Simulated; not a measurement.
Computed results, one entry a study.

```
YFeRu: relaxing a made-up structure
1.0
    -2.57884    2.69086    3.69552
     2.57884   -2.69086    3.69552
     2.57884    2.69086   -3.69552
Ru Y Fe
2 2 2
Direct
  0.50000 0.50000 0.00000
  0.00000 0.50000 0.50000
  0.87501 0.12501 0.75000
  0.12499 0.87499 0.25000
  0.50000 0.50000 0.50000
  0.50000 0.00000 0.00000
# method: DFT, PBE, plane-wave PAW, files of the set soft_1, scalar-relativistic, ferromagnetic start, cell and ions relaxed at zero pressure; PAW set soft_1 (and 1 further level or step)
# program: unnamed code
# settings of one run: cutoff 420 eV, 7×7×7 k-mesh, Fermi-Dirac occupations, smearing width 0.05 eV, collinear spin, PAW set soft 1, starting moments 1 1 0 0 3 3 μB
# cost: 2 runs, 2.8 min in all on 4 threads of Arm Neoverse V1, shared host (the runs of this entry)
# notes: The run is spin-polarised, with a total moment of 4.34 μB a cell (absolute 5.97). Bands cross the Fermi level, so it is a metal or semimetal at this level.
# space group, relaxed: Imma
# conventional cell: a = 5.158, b = 5.382, c = 7.391 Å; α = 90.0°, β = 90.0°, γ = 90.0°
# volume per atom: 17.10 Å³ (guess 15.30)
# total moment: 4.34 μB in the cell of 6 atoms
```

[Logs are printed without paths, hosts, clocks, repeated set-up lines and the standing remarks that a program may print on its own settings, such as how far it seeks lower states.]

[Hosts, paths, dates, database ids (printed as entryN), source tags and the programs' standing remarks are cut or masked in the printed files.]
